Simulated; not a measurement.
# Os(0001) / 4.5 Å / 3 layers Re(0001) / 4.5 Å / Os(0001): current against voltage, part 2 of 2

Wanted: I(V), the biased transmission and the potential profile of Os(0001) / 4.5 Å / 3 layers Re(0001) / 4.5 Å / Os(0001).

unnamed code; plane-wave DFT, PBE, PAW files; density and current solved under bias between two reservoirs (Landauer), atoms on ideal sites; PAW set soft_1.

So far. Step 2 (With a voltage probe of 50 meV): The biased cycles converged, and the potential of a lead differs from one period to the next by at most 80 meV, more than the few hundredths of an eV wanted.

## Step 3: Coherent transport alone

The probe is taken away, which leaves coherent transport: elastic scattering and the film's resonances stay, the loss of phase and energy in the film goes, and states bound in the film are filled by rule, by the side they lie on.

Contents of input.yaml:

```yaml
crystal:
  lattice:
    - [2.7341, 0.0, 0.0]
    - [-1.36705, 2.3678000565, 0.0]
    - [0.0, 0.0, 75.0623987427]
  atoms:
    - { symbol: Os, position: [0.3333333333, 0.6666666667, 0.0932557461] }
    - { symbol: Os, position: [0.6666666667, 0.3333333333, 0.1220298066] }
    - { symbol: Os, position: [0.3333333333, 0.6666666667, 0.150803867] }
    - { symbol: Os, position: [0.6666666667, 0.3333333333, 0.1795779275] }
    - { symbol: Os, position: [0.3333333333, 0.6666666667, 0.208351988] }
    - { symbol: Os, position: [0.6666666667, 0.3333333333, 0.2371260484] }
    - { symbol: Os, position: [0.3333333333, 0.6666666667, 0.2659001089] }
    - { symbol: Os, position: [0.6666666667, 0.3333333333, 0.2946741694] }
    - { symbol: Os, position: [0.3333333333, 0.6666666667, 0.3234482298] }
    - { symbol: Os, position: [0.6666666667, 0.3333333333, 0.3522222903] }
    - { symbol: Os, position: [0.3333333333, 0.6666666667, 0.3809963508] }
    - { symbol: Os, position: [0.6666666667, 0.3333333333, 0.4097704112] }
    - { symbol: Re, position: [0.3333333333, 0.6666666667, 0.4697205337] }
    - { symbol: Re, position: [0.6666666667, 0.3333333333, 0.5] }
    - { symbol: Re, position: [0.3333333333, 0.6666666667, 0.5302794663] }
    - { symbol: Os, position: [0.6666666667, 0.3333333333, 0.5902295888] }
    - { symbol: Os, position: [0.3333333333, 0.6666666667, 0.6190036492] }
    - { symbol: Os, position: [0.6666666667, 0.3333333333, 0.6477777097] }
    - { symbol: Os, position: [0.3333333333, 0.6666666667, 0.6765517702] }
    - { symbol: Os, position: [0.6666666667, 0.3333333333, 0.7053258306] }
    - { symbol: Os, position: [0.3333333333, 0.6666666667, 0.7340998911] }
    - { symbol: Os, position: [0.6666666667, 0.3333333333, 0.7628739516] }
    - { symbol: Os, position: [0.3333333333, 0.6666666667, 0.791648012] }
    - { symbol: Os, position: [0.6666666667, 0.3333333333, 0.8204220725] }
    - { symbol: Os, position: [0.3333333333, 0.6666666667, 0.849196133] }
    - { symbol: Os, position: [0.6666666667, 0.3333333333, 0.8779701934] }
    - { symbol: Os, position: [0.3333333333, 0.6666666667, 0.9067442539] }
kpoints:
  mp_grid: { grid: [8, 8, 1] }
hamiltonian:
  xc: pbe
  pseudopotentials: { kind: paw, paw: { folder: soft_1 } }
scf:
  occupations: { method: fermi_dirac, width: 0.1 }
  max_iter: 80
output:
  current_voltage:
    leads: [[5, 7], [20, 22]]
    bias: [0.5]
    kmesh: [16, 16]
    de: 0.036
    electrode_ends: [11, 15]
  write_potential: true
  write_density: true
  volumetric_format: npy
```

Command:

```bash
dft run input.yaml --threads 4 --pin off --max-ram 15360MiB --backend cpu --events-out ev --progress --plain --runs-dir out
```

Numbers of over 12 decimals in the logs are rounded to 6 here.

Output:

```text
[...]
Crystal: 27 atoms, lattice volume = 485.939 Å³
Basis set: ecut = 420 eV, 9545 PW (Γ)
Bands: 258, of which v1, the nominal top of the filled ones, is band 215 counted from 1 (214 counted from 0)
Symmetry: 12 space group operations
[...]
k-points: 10 of 64 (time reversal used)
[...]
SCF iter   1: F=—  HF=-305869.091737 eV  |F-HF|=—  |Δ(HF+E_count)|=         —  Δρ=5.59e-2  dr2=5.54e1  ethr=3.10e-3  ⟨swp⟩=7.0  Hψ=9962  notcnv=0  defer=12
[...]
SCF iter  12: F=-305863.352764 eV  HF=-305863.352764 eV  |F-HF|=3.72e-8  |Δ(HF+E_count)|=   3.18e-8  Δρ=1.90e-6  dr2=4.87e-8  ethr=2.33e-11  ⟨swp⟩=8.6  Hψ=9331  notcnv=0
SCF 1 converged in 12 iterations: F = -305863.352764 eV  dr2 = 4.87e-8
[...]
bias +0 V, iteration  1: dr2 2.33e-1 eV, mean Fermi level 19.0342 eV
bias +0 V, iteration  2: dr2 8.61e-3 eV, mean Fermi level 19.0356 eV
bias +0 V, iteration  3: dr2 1.00e-3 eV, mean Fermi level 19.0363 eV
bias +0 V, iteration  4: dr2 8.49e-5 eV, mean Fermi level 19.0367 eV
bias +0 V, iteration  5: dr2 5.12e-6 eV, mean Fermi level 19.0369 eV
bias +0 V, iteration  6: dr2 3.89e-7 eV, mean Fermi level 19.0370 eV
bias +0 V, iteration  7: dr2 9.51e-8 eV, mean Fermi level 19.0370 eV
bias +0.5 V, iteration  1: dr2 4.22e2 eV, mean Fermi level 19.0456 eV
bias +0.5 V, iteration  2: dr2 8.02e1 eV, mean Fermi level 19.0327 eV
bias +0.5 V, iteration  3: dr2 5.63e-1 eV, mean Fermi level 19.0312 eV
bias +0.5 V, iteration  4: dr2 6.45e-3 eV, mean Fermi level 19.0301 eV
bias +0.5 V, iteration  5: dr2 3.66e-4 eV, mean Fermi level 19.0301 eV
bias +0.5 V, iteration  6: dr2 2.94e-4 eV, mean Fermi level 19.0297 eV
bias +0.5 V, iteration  7: dr2 8.92e-6 eV, mean Fermi level 19.0298 eV
bias +0.5 V, iteration  8: dr2 8.60e-7 eV, mean Fermi level 19.0298 eV
bias +0.5 V, iteration  9: dr2 1.35e-7 eV, mean Fermi level 19.0298 eV
bias +0.5 V, iteration 10: dr2 2.05e-8 eV, mean Fermi level 19.0298 eV
transmission: 180 of 1800 steps passed
transmission: 360 of 1800 steps passed
[...]
transmission: 1800 of 1800 steps passed
[...]
SCF converged after 12 iterations
Free energy (F): -305863.352764 eV
[...]
Internal energy: -305862.711955 eV  (E = F + TS)
E sigma→0 (E₀):  -305863.032359 eV
Entropy (-TS):   -0.640809 eV (-23.734 meV/atom)
Fermi energy:    19.028145 eV
[...]
--- Band table (eV; the first three rows and the last of 10) ---
  k-point 0: bands = [... 211 lower, 17.6487, 17.6487, 17.9527, 17.9669, 17.9669, 17.9669, 17.9669, 17.9739, ... 39 higher]
  k-point 1: bands = [... 211 lower, 17.5125, 17.5454, 17.6632, 17.6662, 17.6854, 17.8223, 17.8307, 17.8307, ... 39 higher]
  k-point 2: bands = [... 211 lower, 18.2915, 18.3102, 18.3616, 18.3813, 18.3952, 18.5911, 18.5911, 18.6016, ... 39 higher]
  k-point 9: bands = [... 211 lower, 19.9874, 19.9876, 20.0136, 20.0138, 20.3900, 20.3900, 20.4391, 20.4391, ... 39 higher]
--- Current–voltage curve ---
[...]
electrodes : end at 30.76 and 44.30 Å
  density    : 286 bands, filled at a thermal energy of 1.000e-1 eV; current at 300 K
[...]
+0.5     2.6100e-6           4.3183e-6            2.5958e-6      2.0935e-10     +0.459           3.31e-3           68.7   10
  At 0 V the conductance is 5.6165e-6 S, 8.6757e13 S/m².
  At 0.5 V, more electrons lie in bound states, which couple to no lead and are filled by their side, than have moved since 0 V: before a thin film that holds them the field can be low. See output.current_voltage.electrode_ends.
```

Wall time 4.2 min (4 threads of AMD EPYC 9R14 (Zen 4), shared host); peak memory 3.3 GiB; 14 min of CPU time.

This step gave:

| Property | Result |
| --- | --- |
| conductance at 0 V | 8.68e13 S/m² |
| conductance at 0 V per cell | 0.07249 G₀ |
| current at 0.5 V | 2.61e-6 A |
| voltage drop at 0.5 V | 0.4592 V |
| I/V at the lowest positive bias, per cell | 0.06737 G₀ |

Cell area 6.474 Å². Current through one cell, I against bias:

```csv
bias (V),"current through one cell, I (μA)"
0.000,0
0.500,2.61
```

Curves for up to five of the biases; the window between the two Fermi levels is ±V/2. The transmission per spin, zone mean by energy, zero at the mean Fermi level; read off at these points:

```csv
energy (eV),0 V,0.5 V
-0.540,-,0.0630
-0.504,-,0.0516
-0.468,-,0.0432
-0.432,-,0.0446
-0.396,-,0.0651
-0.360,-,0.0528
-0.324,-,0.0677
-0.288,0.0716,0.0649
-0.252,0.0683,0.0540
-0.216,0.0709,0.0560
-0.180,0.101,0.0603
-0.144,0.0849,0.0596
-0.108,0.0710,0.0716
-0.072,0.0999,0.0711
-0.036,0.0933,0.0619
0.000,0.0679,0.0998
0.036,0.0606,0.108
0.072,0.0553,0.0602
0.108,0.0465,0.0556
0.144,0.0484,0.0576
0.180,0.0427,0.0665
0.216,0.0446,0.0836
0.252,0.0607,0.0815
0.288,0.0710,0.0511
0.324,-,0.0467
0.360,-,0.0523
0.396,-,0.0636
0.432,-,0.0531
0.468,-,0.0573
0.504,-,0.0566
0.540,-,0.0566
```

Open channels of the leads at 0 V, zone mean against energy, zero at the Fermi level:

```csv
energy (eV),channels left,channels right
-0.288,1.31,1.31
-0.252,1.34,1.34
-0.216,1.34,1.34
-0.180,1.24,1.24
-0.144,1.24,1.24
-0.108,1.24,1.24
-0.072,1.20,1.20
-0.036,1.20,1.20
0.000,1.20,1.20
0.036,1.19,1.19
0.072,1.21,1.21
0.108,1.21,1.21
0.144,1.17,1.17
0.180,1.17,1.17
0.216,1.14,1.14
0.252,1.12,1.12
0.288,1.14,1.14
```

Table of Hartree potential energy less that at 0 V, planar mean, 0.5 V by z:

```csv
z (Å),"Hartree potential energy less that at 0 V, planar mean, 0.5 V (eV)"
0.0,-0.00874
2.5,0.112
5.0,0.225
7.5,0.243
10.0,0.243
12.5,0.240
15.0,0.235
17.5,0.228
20.0,0.224
22.5,0.218
25.0,0.217
27.5,0.217
30.0,0.218
32.5,0.192
35.0,0.0819
37.5,0.0269
40.0,0.0527
42.5,-0.176
45.0,-0.240
47.5,-0.238
50.0,-0.240
52.5,-0.240
55.0,-0.242
57.5,-0.244
60.0,-0.249
62.5,-0.254
65.0,-0.257
67.5,-0.258
70.0,-0.240
72.5,-0.131
```

The conductance at 0 V is 8.7e13 S/m², 5.1 % under the 9.1e13 S/m² of the last finished run.

## Step 4: Results

```json
{
 "conductance at 0 V, with the probe": "9.1e13 S/m²",
 "current density at 0.5 V, with the probe": "4.64e13 A/m²",
 "voltage drop at 0.5 V, with the probe": "0.453 V"
}
```

**Reading.** With the voltage probe the junction passes 4.6e13 A/m² at 0.5 V and has a conductance of 9.1e13 S/m² at 0 V. With 0.076 G0 per surface cell the junction lies between tunnelling and contact. 90.5 % of the bias falls between the cuts in the two leads at 0.5 V, the rest at the reservoirs. The leads' potential fails to repeat by up to 80 meV, more than the few hundredths of an eV wanted. On every other k-point the current with the probe differs by up to 40 % (at 0.5 V), so the mesh isn't converged. On every other k-point the current without the probe differs by up to 65 % (at 0.5 V), so these currents give the order of magnitude alone. With the voltage probe the current at 0.5 V is 1.15 times that of coherent transport alone, a difference no larger than the currents' own change on the half mesh. Spin-orbit coupling is left out, which matters for Os and Re. Re(0001) is compressed by 0.97 % in plane to fit Os(0001), at its own atomic volume.

[Logs are printed without paths, hosts, clocks, repeated set-up lines and the standing remarks that a program may print on its own settings, such as how far it seeks lower states.]

[Hosts, paths, dates, database ids (printed as entryN), source tags and the programs' standing remarks are cut or masked in the printed files.]
